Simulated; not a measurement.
# Photoemission of C(111) with CHF2 on 25 % of the top atoms and H on the rest, part 3 of 3

Wanted: the XPS lines and the band structure of C(111) with CHF2 on 25 % of the top atoms and H on the rest.

DFT, PBE, plane-wave PAW, default files, scalar-relativistic.

So far, gap on the k-mesh (eV): step 2 (relaxing the atoms) 2.93.

### Step 3. Bands by layer (continued)

Maxima picked by a test of local sharpness, so broad peaks and shoulders can be missing; peaks within 0.45 eV of a curve's cut are left out. Valence peaks, by row, the first 40 of 64 rows:

```csv
photon energy (eV),binding energy (eV),height (% of the maximum within 13 eV),main shell,its share (%)
21.2,10.23,34.03,C 2p,79.31
21.2,9.029,62.42,C 2p,58.23
21.2,7.429,58.6,C 2p,83.87
21.2,5.829,100,C 2p,69.41
21.2,4.979,96.3,C 2p,70.51
21.2,4.029,87.74,C 2p,83.3
21.2,2.929,65.76,C 2p,92.68
21.2,1.379,37.77,C 2p,90.02
21.2,0.2793,7.71,C 2p,97.18
40.8,27.13,6.616,F 2s,48.97
40.8,25.58,6.29,F 2s,61.17
40.8,15.78,13.74,C 2p,47.34
40.8,14.63,16.38,C 2p,45.54
40.8,13.13,18.67,C 2p,35.62
40.8,10.88,27.58,C 2p,60.63
40.8,10.23,26.39,C 2p,57.1
40.8,9.029,75.04,F 2p,62.77
40.8,6.879,41.25,C 2p,54.3
40.8,5.679,100,F 2p,63.25
40.8,5.079,91.48,F 2p,59.48
40.8,3.779,62.74,C 2p,56.62
40.8,1.379,21.39,C 2p,83.17
1487,27.13,182.4,F 2s,95.89
1487,25.58,209.3,F 2s,99.26
1487,18.33,46.28,C 2s,93.95
1487,16.88,57.37,C 2s,93.65
1487,15.78,76.51,C 2s,93.36
1487,14.63,87.83,C 2s,91.22
1487,13.23,82.25,C 2s,72.85
1487,11.53,63.99,C 2s,79.55
1487,10.88,69.84,C 2s,80.18
1487,10.28,63.28,C 2s,77.89
1487,9.029,100,C 2s,34.91
1487,8.129,45.05,C 2s,64.7
1487,5.729,76.75,F 2p,59.27
1487,5.129,67.67,F 2p,60.19
8048,27.13,285.8,F 2s,97.21
8048,25.58,331.3,F 2s,99.57
8048,18.33,60.12,C 2s,94.48
8048,16.83,74.39,C 2s,94.35
```

From the valence-band maximum. Table of planar mean, electrostatic potential by z:

```csv
z (Å),"planar mean, electrostatic potential (eV)"
0.0,4.45
0.5,4.17
1.0,3.88
1.5,3.72
2.0,3.72
2.5,3.72
3.0,3.72
3.5,3.72
4.0,3.72
4.5,3.72
5.0,3.71
5.5,3.65
6.0,3.44
6.5,2.52
7.0,-1.14
7.5,-1.36
8.0,-14.4
8.5,-19.1
9.0,-7.57
9.5,-1.59
10.0,-13.3
10.5,-19.7
11.0,-9.35
11.5,-1.28
12.0,-11.7
12.5,-20.2
13.0,-10.5
13.5,-0.775
14.0,-2.05
14.5,-3.55
15.0,-3.41
15.5,1.53
16.0,4.64
16.5,4.93
17.0,4.97
17.5,4.98
18.0,4.98
18.5,4.98
19.0,4.98
19.5,4.98
20.0,4.98
20.5,4.98
21.0,4.84
21.5,4.55
```

The intensity has structure finer than the step of the table below, so its rows give means over 2 eV, whole bins alone (the curve runs from -28.5 to 1.40 eV). Peaks (eV: height): F K -9.0: 66.7, -5.5: 99.8; F K, E along x -9.1: 85.1, -5.0: 88.3; F K, E along y -9.0: 53.9, -5.6: 143; F K, E along z -9.0: 63.5, -5.7: 110; C K -10.8: 41.5, -4.1: 100.0.

Shapes are the site's partial DOS without matrix elements, which overweights lines from ligand s bands. The intensity by emission energy less the core level's binding energy, zero at the valence-band maximum; means over each step; 7 of 8 lines; values in % of the unpolarised maximum:

```csv
emission energy less the core level's binding energy (eV),F K,"F K, E along x","F K, E along y","F K, E along z",C K,"C K, E along x","C K, E along y"
-26,0.744,1.23,0.404,0.596,1.38,2.92,0.529
-24,0.207,0.264,0.158,0.200,0.531,0.982,0.308
-22,0.157,0.192,0.133,0.146,0.568,0.624,0.548
-20,0.209,0.243,0.176,0.208,3.00,3.11,3.09
-18,0.367,0.410,0.287,0.403,8.81,9.41,9.44
-16,0.933,1.14,0.684,0.972,14.6,15.5,15.6
-14,4.53,7.02,3.35,3.24,17.1,18.7,19.0
-12,7.92,13.7,5.99,4.10,26.4,26.5,27.4
-10,26.4,38.6,20.0,20.6,36.9,34.0,37.1
-8,30.9,34.0,25.0,33.7,55.7,51.6,53.5
-6,70.3,42.5,86.9,81.4,79.7,75.7,76.5
-4,38.7,32.9,44.7,38.3,93.5,89.7,91.3
-2,5.43,2.84,6.12,7.34,57.4,57.1,57.7
0,0.987,0.643,1.03,1.28,9.04,11.2,11.3
```

The broadened DOS, unweighted empty DOS by E, zero at the valence-band maximum; read off at these points:

E (eV), broadened DOS, unweighted empty DOS (states/eV/cell) and a bar:
```
    -0.95        0.0 
    -0.65        0.0 
    -0.35        0.0 
    -0.05        0.0 
     0.05        0.0 
     0.15        0.0 
     0.45        0.0 
     0.75        0.0 
     1.05        0.0 
     1.35        0.0 
     1.65        0.0 
     1.95        0.0 
     2.15        0.0 
     2.45        0.0 
     2.75        0.3 #
     3.05        0.8 ##
     3.35        1.3 ###
     3.65        1.3 ###
     3.95        2.1 #####
     4.25        3.1 #######
     4.45        3.4 ########
     4.75        5.0 ###########
     5.05        6.7 ###############
     5.35        6.2 ##############
     5.65        7.2 ################
     5.95        8.8 ####################
     6.25        9.9 #######################
     6.45       11.3 ##########################
     6.75       13.2 ##############################
     7.05       13.1 ##############################
     7.35       13.0 ##############################
```

Recipe: projected DOS times atomic cross section and asymmetry factor (unpolarised light, 54.7° from the beam), occupied states only, Fermi edge at 77 K, a Lorentzian width of 0.05 eV growing by 0.03 eV per eV of binding energy, and a resolution of 0.3 eV. Each atom is damped by exp[−depth/(λ cos θ)], θ = 30° from the normal, λ from the universal curve. Curves are cut 10 eV under the photon energy, above any shell that the free atom's threshold puts out of reach, or at the lower edge of the window: 11.2 eV at 21.2 eV, 28.5 eV at 40.8 eV, 28.5 eV at 1486.7 eV, 28.5 eV at 8047.8 eV and 28.5 eV at 9251.7 eV. Matrix elements of the solid and inelastic losses aren't modelled, nor non-dipole terms, which matter above 3 keV.

Share of each shell in the spectrum's area (%), by photon energy:

```csv
shell,21.2 eV,40.8 eV,1486.7 eV,8047.8 eV,9251.7 eV
C 2s,2.0,10.6,46.7,48.4,48.3
C 2p,78.7,50.8,4.7,0.9,0.8
F 2s,0.0,1.7,38.0,48.0,48.6
F 2p,14.1,34.7,10.5,2.6,2.3
H 1s,5.2,2.2,0.1,0.1,0.1
```

Cross sections used, in Mb an electron:

```csv
shell,21.2 eV,40.8 eV,1486.7 eV,8047.8 eV,9251.7 eV
C 2s,0.58,0.56,3.1e-4,2.0e-6,1.3e-6
C 2p,2.7,0.84,9.8e-6,1.2e-8,6.5e-9
F 2s,-,0.25,0.0014,1.2e-5,8.0e-6
F 2p,2.0,1.6,1.3e-4,2.1e-7,1.2e-7
H 1s,1.9,0.29,3.0e-6,9.6e-9,6.0e-9
```

Regions along c: top from 12.4 to 19.0 Å, middle from 9.2 to 12.4 Å, bottom from 3.0 to 9.2 Å. The top region's edge passes close to a layer, so the weights are only a guide.

States with weight above 0.08 nearest the zero at K of the zone, within the window kept, -6.5 to 7.5 eV (levels that the program groups as degenerate share a row):

```csv
E (eV),"weight, total","weight, top","weight, middle","weight, bottom"
-5.73,0.30,0.21,0.04,0.05
-5.53,0.40,0.24,0.05,0.10
-5.18,0.28,0.17,0.04,0.06
-5.09,0.49,0.06,0.09,0.35
-4.91,0.73,0.14,0.45,0.15
-4.87,0.89,0.12,0.51,0.26
-4.79,0.26,0.05,0.14,0.06
-4.52,0.74,0.24,0.22,0.28
4.91,0.17,0.15,0.02,0.00
5.45,0.13,0.11,0.02,0.00
```

States with weight above 0.08 nearest the zero at Γ of the zone, within the window kept, -6.5 to 7.5 eV (levels that the program groups as degenerate share a row):

```csv
E (eV),"weight, total","weight, top","weight, middle","weight, bottom"
-3.84,0.61,0.26,0.16,0.18
-1.99,1.00,0.13,0.70,0.16
-1.98,1.00,0.13,0.70,0.17
-1.14,0.93,0.25,0.41,0.27
-1.06,0.99,0.27,0.28,0.45
-1.06,1.00,0.27,0.27,0.45
0.00,1.00,0.14,0.49,0.36
0.00,1.00,0.14,0.49,0.36
2.93,1.00,0.01,0.05,0.85
3.94,0.77,0.65,0.03,0.01
```

The largest force component on a free atom is 0.005 eV/Å, so the atoms are at rest for these settings too.

### Step 4. Results

| Item | Value |
| --- | --- |
| ionisation potential | 4.98 eV (upper face; lower face 3.72 eV) |
| electron affinity (Kohn–Sham) | 2.05 eV (slab's lowest empty level against the upper vacuum) |

The valence top of C(111) with CHF2 on 25 % of the top atoms and H on the rest lies 4.98 eV (upper face; lower face 3.72 eV) below the vacuum and the lowest empty level 2.05 eV below the vacuum of the upper face. That empty level sits on the lower face (86 % of its weight), so it is a surface level and no edge of the bulk's conduction band; it lies 0.80 eV below the vacuum of that face. Only the strongest levels a point were stored, too few to count surface states. The upper face's value lies 1.25 eV above that of the hydrogen-covered lower face; the difference is the dipole step of the groups. A full set of core levels wasn't obtained in this session. At 21.2 eV the valence spectrum has its highest listed peaks within 10.8 eV at 2.9 eV (C 2p), 4.0 eV (C 2p), 5.0 eV (C 2p), 5.8 eV (C 2p) and 9.0 eV (C 2p). At 1486.7 eV the valence spectrum has its highest listed peaks within 28.1 eV at 9.0 eV (mixed, C 2s leading), 13.2 eV (C 2s), 14.6 eV (C 2s), 25.6 eV (F 2s) and 27.1 eV (F 2s). The shell named is the one with most of the intensity, cross sections included, not always the one with most states there. In the main run, from 1486.7 eV towards hard X-rays the F 2s share grows by 11 points, as its cross section falls more slowly with photon energy than those of the shells it gains on. The slab's own atoms span 4.7 Å, so bulk bands appear as a few quantum-well levels, and states of the two faces can mix. The affinity uses the Kohn–Sham gap, which is too small, so the true affinity is lower and the true ionisation potential usually higher.

What the underlying runs cost (PBE, H8C25F2, 35 atoms, k-mesh 6×6×1, cutoff 420 eV), all on 8 threads of Arm Neoverse V2, shared host:

| run | wall time |
| --- | --- |
| relaxation of atoms | 2.6 min |
| SCF, states at listed k-points and DOS | 62 s |

[Logs are printed without paths, hosts, clocks, repeated set-up lines and the standing remarks that a program may print on its own settings, such as how far it seeks lower states.]

[Hosts, paths, dates, database ids (printed as entryN), source tags and the programs' standing remarks are cut or masked in the printed files.]

[Maps of the electrostatic potential energy from the program leave out the sawtooth potential of an applied field or a dipole correction, so their vacuum need not be flat; work functions include it.]
